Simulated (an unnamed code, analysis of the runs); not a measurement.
# Scatterers in a linear Au chain, part 3 of 5

Which defect blocks the current most, and in which spin?

unnamed code; DFT PBE, plane waves, PAW; relaxation of a chain's period (the session's first sound run).

So far, absolute moment (μB): step 4 (relaxing the junction, 15 atoms, defect NO placed at the …) 0.201.

## Step 5: Transmission, 15 atoms, defect NO placed at the side, top site

This step: DFT PBE, plane waves, PAW; transmission of a junction in a chain (unnamed code).

The cell is now read as a scatterer between two semi-infinite leads, named by two sites one period apart. The scattering states in its self-consistent potential are matched to the leads' states at each energy. One point across is taken, as for a wire in vacuum.

File input.yaml:

```yaml
crystal:
  lattice:
    - [7.5, 0.0, 0.0]
    - [0.0, 7.5, 0.0]
    - [0.0, 0.0, 33.5576966872]
  atoms:
    - { symbol: Au, position: [0.5, 0.5, 0.0] }
    - { symbol: Au, position: [0.5, 0.5, 0.076923077] }
    - { symbol: Au, position: [0.5, 0.5, 0.153846154] }
    - { symbol: Au, position: [0.5, 0.5, 0.230769231] }
    - { symbol: Au, position: [0.5, 0.5883253416, 0.3079367401] }
    - { symbol: Au, position: [0.5, 0.4862094148, 0.3834315047] }
    - { symbol: Au, position: [0.5, 0.5441844322, 0.4638773875] }
    - { symbol: Au, position: [0.5, 0.4617857711, 0.5419028833] }
    - { symbol: Au, position: [0.5, 0.5284087815, 0.6194439612] }
    - { symbol: Au, position: [0.5, 0.4026024321, 0.6930797382] }
    - { symbol: Au, position: [0.5, 0.5, 0.769230769] }
    - { symbol: Au, position: [0.5, 0.5, 0.846153846] }
    - { symbol: Au, position: [0.5, 0.5, 0.923076923] }
    - { symbol: "N", position: [0.5, 0.8206504898, 0.4571285913], spin: 0.1 }
    - { symbol: O, position: [0.5, 0.9100976468, 0.4848986334], spin: 0.08 }
magnetization:
  spin_polarized: true
kpoints:
  mp_grid: { grid: [1, 1, 4] }
scf:
  occupations: { method: fermi_dirac, width: 0.05 }
hamiltonian:
  xc: pbe
output:
  transmission:
    e_range: [-2, 2]
    de: 0.035
    kmesh: [1, 1]
    reduced_basis: true
    leads: [[12, 0]]
  dos: { projected: true, e_range: [-4, 3] }
  write_potential: true
  write_density: true
  volumetric_format: npy
  elf: true
```

The run is started by

```bash
$ dft run input.yaml --threads 4 --pin off --max-ram 8192MiB --backend cpu --events-out ev --progress --plain --runs-dir out
```

Numbers of over 12 decimals in the logs are rounded to 6 here.

The program printed:

```text
[...]
Crystal: 15 atoms, lattice volume = 1887.620 Å³
Basis set: ecut = 420 eV, 36929 PW (Γ)
Bands: 155, of which v1, the nominal top of the filled ones, is band 129 counted from 1 (128 counted from 0)
Symmetry: 2 space group operations
[...]
k-points: 3 of 4 (time reversal used)
[...]
Starting moments: Σ|m| = 0.18 μB on 2 of 15 sites
[...]
SCF iter   1: F=—  HF=-171874.518674 eV  |F-HF|=—  |Δ(HF+E_count)|=         —  Δρ=1.24e-2 (↑1.23e-2 ↓1.24e-2)  dr2=1.58e1  dr2_m=8.75e-3  M=0.002 μB ∫|m|=0.069 μB  β_m=0.30  ethr=3.10e-3  ⟨swp⟩=6.3  Hψ=3686  notcnv=0  defer=26
[...]
SCF iter  47: F=-171871.855566 eV  HF=-171871.855566 eV  |F-HF|=0.00e0  |Δ(HF+E_count)|=    0.00e0  Δρ=2.22e-8 (↑2.22e-8 ↓2.13e-8)  dr2=8.51e-12  dr2_m=7.11e-12  M=0.177 μB ∫|m|=0.219 μB  ethr=1.24e-12  ⟨swp⟩=2.0  Hψ=1028  notcnv=0
SCF 1 converged in 47 iterations: F = -171871.855566 eV  dr2 = 8.51e-12
[...]
transmission: 86 of 516 steps passed
transmission: 129 of 516 steps passed
[...]
transmission: 516 of 516 steps passed
WARN: The output density's exchange-correlation potential varies sharply where the density is thin. Do not read a vacuum level from v_tot or v_xc, or from such a field of the output density. On a cell that repeats whose density bears no net charge and no dipole along the vacuum's axis use v_es (v_loc + v_h of the components); under efield.dipole_correction with no amplitude use v_es + v_field, which holds any externa [...]
SCF converged after 47 iterations
Magnetization: 0.1767 μB (129.0884 up, 128.9116 down)
Absolute magnetization: 0.2200 μB (∫|ρ↑−ρ↓|, with the PAW one-centre terms)
[...]
Per-site moments (μB) at R_I (Å): [(-0.000174673, 1.064812), (-0.000495301, 1.064812), (-0.000281602, 1.064812), (-0.000581951, 1.064812), (-0.000969181, 1.091749), (-0.000847572, 1.091749), (-0.00154661, 0.860404), (-0.00187069, 1.092977), (-0.00139351, 1.091088), (-0.000418424, 1.091088), (-0.000133052, 1.064812), (-0.000193801, 1.064812), (-0.000353009, 1.064812), (0.045666, 0.473653), (0.036298, 0.473653)]
Free energy (F): -171871.855566 eV
[...]
Internal energy: -171871.719707 eV  (E = F + TS)
E sigma→0 (E₀):  -171871.787637 eV
Entropy (-TS):   -0.135859 eV (-9.057 meV/atom)
Fermi energy:    -3.120619 eV
[...]
--- Band table (eV; the first three rows and the last of 6) ---
  k-point 0 ↑: bands = [... 125 lower, -3.4338, -3.3096, -3.2518, -3.2163, -3.0431, -2.7624, -2.6278, -2.1817, ... 22 higher]
  k-point 1 ↑: bands = [... 125 lower, -3.3810, -3.3048, -3.2479, -3.2174, -3.0431, -2.9635, -2.4370, -2.1260, ... 22 higher]
  k-point 2 ↑: bands = [... 125 lower, -3.3313, -3.2800, -3.2186, -3.1940, -3.1453, -3.0430, -2.3527, -1.9385, ... 22 higher]
  k-point 2 ↓: bands = [... 125 lower, -3.3310, -3.2798, -3.2186, -3.1933, -3.1444, -2.6999, -2.3102, -1.9382, ... 22 higher]
--- Transmission ---
  basis      : 497 plane waves across, 43 finite elements along
  points     : 1, standing for a mesh of 1 x 1
  unconverged: the k-mesh may be too coarse, since an axis without vacuum has one point: set a kmesh with more there, and mesh_tolerance
[...]
crystal 0  : Au1, at the sites [12, 0], period 2.5814 Å, over 18.07 Å; its Hamiltonian steps by up to 7.4 meV
[...]
filled         : 3.9 meV over the level at which it is neutral
    channels       : 1.000000e0 up, 1.000000e0 down
[...]
junction   : crystal 0 to crystal 0, 0.59 to 31.57 Å
    transmission   : 9.830033e-1 up, 9.849508e-1 down
    error estimate : 7.853545e-5 up, 7.359956e-5 down from the reduction of the transverse basis, at the most 2.656999e-3 at -1.230000 eV
    conductance    : 1.3408e14 S/m² at 300 K (1.3427e14 on every other energy)
    error estimate : 0.1 % from the energy spacing and 0.0 % from band edges of the leads and from resonances (wavevectors taken as independent; lower de), 0.0 % from the reduction of the transverse basis, 0.4 % from the steps of its leads' Hamiltonians or their offsets (lay more layers), 0.1 % from the distance to neutral
    resistance     : 3.4362e-3 Ω µm² beyond half of each lead's own
```

Wall time 5 min (4 threads of Arm Neoverse V1, shared host); peak memory 4.9 GiB.

Numbers from this step:

- energy at zero smearing: -171871.7876 eV
- total moment: 0.1767 μB
- absolute moment: 0.2200 μB
- transmission at the energy nearest the Fermi level, spin up: 0.9830
- transmission at the energy nearest the Fermi level, spin down: 0.9850
- channels at the energy nearest the Fermi level, spin up: 1
- channels at the energy nearest the Fermi level, spin down: 1
- step of the lead's Hamiltonian: 7.4 meV
- conductance of the junction: 0.9734 G₀

Table of transmission by energy, zero at the Fermi level:

```csv
energy (eV),spin up,spin down
-2.000,0.866,0.902
-1.895,1.24,1.27
-1.825,1.33,1.36
-1.790,1.27,1.29
-1.685,1.10,1.08
-1.615,1.12,1.08
-1.510,1.37,1.33
-1.440,1.69,1.65
-1.405,0.973,0.873
-1.300,1.05,1.08
-1.195,1.39,1.40
-1.090,1.45,1.44
-1.020,1.56,1.56
-0.985,1.53,1.53
-0.915,1.39,1.38
-0.810,1.34,1.33
-0.705,1.43,1.41
-0.600,1.07,1.07
-0.495,0.966,0.966
-0.390,0.963,0.963
-0.285,0.968,0.969
-0.215,0.973,0.973
-0.110,0.945,0.944
-0.005,0.983,0.985
0.100,0.965,0.971
0.205,0.938,0.947
0.310,0.906,0.920
0.415,0.869,0.891
0.485,0.837,0.868
0.590,0.763,0.820
0.695,0.603,0.728
0.800,0.217,0.498
0.905,0.0884,0.0420
1.010,0.597,0.313
1.115,0.810,0.707
1.185,0.862,0.807
1.290,0.887,0.861
1.325,0.887,0.867
1.395,0.882,0.867
1.500,0.861,0.851
1.605,0.833,0.825
1.710,0.802,0.795
1.815,0.771,0.765
1.885,0.752,0.747
```

The open channels of the lead by energy, zero at the Fermi level:

```csv
energy (eV),spin up,spin down
-2.00,3,3
-1.90,3,3
-1.79,3,3
-1.69,3,3
-1.58,3,3
-1.48,3,3
-1.37,5,5
-1.23,5,5
-1.12,5,5
-1.02,6,6
-0.92,6,6
-0.81,4,4
-0.70,4,4
-0.60,4,4
-0.49,4,4
-0.39,4,4
-0.28,4,4
-0.18,4,4
-0.07,3,3
-0.01,1,1
0.07,1,1
0.17,1,1
0.28,1,1
0.38,1,1
0.48,1,1
0.59,1,1
0.69,1,1
0.80,1,1
0.91,1,1
1.01,1,1
1.11,1,1
1.22,1,1
1.36,1,1
1.47,1,1
1.57,1,1
1.68,1,1
1.78,1,1
1.89,1,1
1.99,1,1
```

Projected DOS an atom over height of the atomic layer and energy from the Fermi level. Layers: Au Au Au Au Au Au AuN O Au Au Au Au Au Au (hydrogen named only where alone); broadened by a Gaussian of 0.15 eV, since few k-points sample the long cell.

Ten even steps from '_' (0.0 states/eV) to '@' (9.9 states/eV), each cell a mean:
```
____________________________
____________________________
____________________________
____________________________
____________....____________
....__________..________....
::----::____________..::----
::::----::..______..::----::
--::--====::____::++====----
##**##**##++____==**++####**
########%%%%____**##**%%####
++++++==++@@____@@++**==++++
..::..::::==____++::--....::
....__....::____--::::......
..__....::::____::..::......
....::..::..____..::::..::..
::::::....______........::::
......______..__________....
____________--______________
____________==______________
____________::______________
____________________________
```
Columns: height of the atomic layer (Å) from 0 to 31.0 (not evenly spaced); rows upwards: energy from the Fermi level (eV) from -3.98 to 1.47.

Spin density in the cb plane at fractional x = 0.500, with atoms of Au and N and O within 0.2 Å of it.

Values in units of 1e-2 e/Å³, 11 rows by 16 columns, each cell a mean:
```
 0.0  0.0  0.0  0.0  0.0  0.0  0.0  0.0  0.0  0.1  2.0  0.0  0.0  0.0  0.0  0.0
 0.0  0.0  0.0  0.0  0.0  0.0  0.0  0.0  0.1  1.7  0.9  0.0  0.0  0.0  0.0  0.0
 0.0  0.0  0.0  0.0  0.0  0.0  0.0  0.0 -0.1  0.5  0.0  0.0  0.0  0.0  0.0  0.0
 0.0  0.0  0.0  0.0  0.0  0.0  0.0  0.0  0.0 -0.2  0.0  0.0  0.0  0.0  0.0  0.0
 0.0  0.0  0.0  0.0  0.0  0.0  0.0  0.0  0.0 -0.2 -0.1  0.0  0.0  0.0  0.0  0.0
 0.0  0.0  0.0  0.0  0.0  0.0  0.0  0.0  0.0 -0.3 -0.1  0.0  0.0  0.0  0.0  0.0
 0.0  0.0  0.0  0.0  0.0  0.0  0.0  0.0  0.0 -0.3 -0.1  0.0  0.0  0.0  0.0  0.0
 0.0  0.0  0.0  0.0  0.0  0.0  0.0  0.0  0.0  0.0  0.0  0.0  0.0  0.0  0.0  0.0
 0.0  0.0  0.0  0.0  0.0  0.0  0.0  0.0  0.0  0.0  0.0  0.0  0.0  0.0  0.0  0.0
 0.0  0.0  0.0  0.0  0.0  0.0  0.0  0.0  0.0  0.0  0.0  0.0  0.0  0.0  0.0  0.0
 0.0  0.0  0.0  0.0  0.0  0.0  0.0  0.0  0.0  0.0  0.0  0.0  0.0  0.0  0.0  0.0
```
Columns run along c (16.0 Å, from fractional 0.18 to 0.66 of the cell), rows up along b (7.5 Å). Atoms in or near the plane, at fractional coordinates: Au at (0.23, 0.50), Au at (0.31, 0.59), Au at (0.38, 0.49), Au at (0.46, 0.54), Au at (0.54, 0.46), Au at (0.62, 0.53), N at (0.46, 0.82), O at (0.48, 0.91).

ELF in the cb plane at fractional x = 0.500, with atoms of Au and N and O within 0.2 Å of it. It is the smooth field of the valence electrons, not physical close to the nuclei.

Ten even steps from '0' (0.00) to '9' (0.93), each cell a mean:
```
00000000000000000343358899620000000000000000
00000000000000001688666489730000000000000000
00000111110000001799648689720000000000000000
00001122211000000599627666300000001111000000
11001233321001100168876310000000011222100000
22111344421112210013564200001211012332210000
33212456532223332112333321123321113443211111
54322577642234443223565432234332124554211222
65323577642345653224677532345543235776322333
76423456532357764234676532356653235776323455
76322344332357764224555432368753235665323566
55311233322245653222333322356653234443324677
43211122211234442112212222245542123333223566
32210011101223332111111111234432112222112455
22100000000122221100011001223321001111012344
11000000000011111000000000112211000000011233
00000000000000100000000000000100000000001222
00000000000000000000001110000000000000000111
00000000000000000000036653000000000000000000
00000000000000000000148987300000000000000000
```
Columns run along c (16.0 Å, from fractional 0.24 to 0.71 of the cell), rows up along b (7.5 Å). Atoms in or near the plane, at fractional coordinates: Au at (0.31, 0.59), Au at (0.38, 0.49), Au at (0.46, 0.54), Au at (0.54, 0.46), Au at (0.62, 0.53), Au at (0.69, 0.40), N at (0.46, 0.82), O at (0.48, 0.91).

Valence density in the cb plane at fractional x = 0.500, with atoms of Au and N and O within 0.2 Å of it. It is the smooth field of the valence electrons, not physical close to the nuclei.

Values in e/Å³, 11 rows by 16 columns, each cell a mean:
```
 0  0  0  0  0  0  0  0  0  1  5  0  0  0  0  0
 0  0  0  0  0  0  0  0  1  3  3  0  0  0  0  0
 0  0  0  0  0  0  0  0  0  2  0  0  0  0  0  0
 0  0  0  1  5  1  0  0  0  2  1  0  0  0  1  0
 0  4  2  2 11  1  2  2  1  9  3  1  2  0  6  4
 1  8  5  1  3  1  7  7  1  7  2  3  9  1  6  5
 0  2  1  0  0  0  3  2  0  1  0  2  6  0  1  1
 0  0  0  0  0  0  0  0  0  0  0  0  0  0  0  0
 0  0  0  0  0  0  0  0  0  0  0  0  0  0  0  0
 0  0  0  0  0  0  0  0  0  0  0  0  0  0  0  0
 0  0  0  0  0  0  0  0  0  0  0  0  0  0  0  0
```
Columns run along c (16.0 Å, from fractional 0.18 to 0.66 of the cell), rows up along b (7.5 Å). Atoms in or near the plane, at fractional coordinates: Au at (0.23, 0.50), Au at (0.31, 0.59), Au at (0.38, 0.49), Au at (0.46, 0.54), Au at (0.54, 0.46), Au at (0.62, 0.53), N at (0.46, 0.82), O at (0.48, 0.91).

By hand: the program gives 1.3408 × 10^14 S/m² over the cell's cross-section of 56.25 Å² = 5.625 × 10^-19 m², so one cell conducts 7.542 × 10^-5 S. Divided by G0 = 2e²/h = 7.748 × 10^-5 S this is 0.973 G0, a resistance of 13.3 kΩ.

The conductance is 0.973 G₀, with 1 spin-up and 1 spin-down channels open in the lead. The lead's Hamiltonian steps by 7.4 meV, which the program lets pass, though it counts in the error estimate.

## Step 6: Landauer integrals, 15 atoms

This step: Landauer integrals over the computed T(E), interpolated linearly between its energies (analysis of the runs above).

Conductance and thermopower are moments of T(E) over the thermal window; sliding the window along E stands for a gate that leaves T(E) rigid.

This step gave:

```yaml
conductance_at_300_k_interpolated_from_t_e: 0.9739 G₀
thermopower_at_300_k: -0.9329 μV/K
lorenz_number_over_l0: 0.9882
spin_polarisation_of_the_transmission: -0.1111 %
```

T(E) held rigid; rough near sharp steps of T(E). Table of conductance at 300 K by shift of the leads' level:

```csv
shift of the leads' level (eV),conductance at 300 K (G₀)
-1.6,1.14
-1.4,1.06
-1.2,1.29
-1.0,1.50
-0.8,1.32
-0.6,1.11
-0.4,0.964
-0.2,0.968
0.0,0.974
0.2,0.943
0.4,0.884
0.6,0.776
0.8,0.354
1.0,0.402
1.2,0.834
1.4,0.872
1.6,0.830
```

T(E) held rigid; rough near sharp steps of T(E). Thermopower at 300 K against shift of the leads' level:

```csv
shift of the leads' level (eV),thermopower at 300 K (μV/K)
-1.65,-1.02
-1.55,-13.2
-1.40,33.1
-1.30,-13.4
-1.20,-15.8
-1.10,-4.51
-0.95,8.34
-0.85,0.641
-0.75,-1.99
-0.65,14.9
-0.50,3.77
-0.40,0.0547
-0.30,-0.329
-0.15,1.19
-0.05,-1.60
0.05,0.576
0.15,1.79
0.30,2.35
0.40,2.91
0.50,4.42
0.65,14.2
0.75,40.1
0.85,76.5
0.95,-84.0
1.10,-21.5
1.20,-6.26
1.30,-1.27
1.40,0.785
1.55,2.18
1.65,2.58
```

The two levels move by half the bias each and T(E) is held rigid. Current from the zero-bias T(E) against bias:

```csv
bias (V),current from the zero-bias T(E) (μA)
0.000,0
0.100,7.53
0.200,15.0
0.300,22.4
0.400,29.8
0.500,37.2
0.600,44.6
0.700,51.8
0.800,59.0
0.900,66.1
1.000,73.2
1.100,80.3
1.200,87.5
1.300,94.9
1.400,103
1.500,110
1.600,117
1.700,123
1.800,129
1.900,135
2.000,142
```

By hand, Mott's formula: S = −(π²k²T/3e) d ln T/dE, and π²k²T/3e = 7.33 μV/K × eV at 300 K. The computed T is 1.90 at -0.075 eV and 1.95 at +0.065 eV (both spins added), so d ln T/dE ≈ 0.178 per eV and S ≈ -1.30 μV/K, against -0.933 from the integrals.

The thermopower is -0.933 μV/K. The Lorenz ratio is 0.99, where the Wiedemann-Franz law gives 1. Moving the level by up to 0.1 eV either way gives -1.6 to 1.4 μV/K.

(Part 3 of 5 ends here.)

[Logs are printed without paths, hosts, clocks, repeated set-up lines and the standing remarks that a program may print on its own settings, such as how far it seeks lower states.]

[Hosts, paths, dates, database ids (printed as entryN), source tags and the programs' standing remarks are cut or masked in the printed files.]
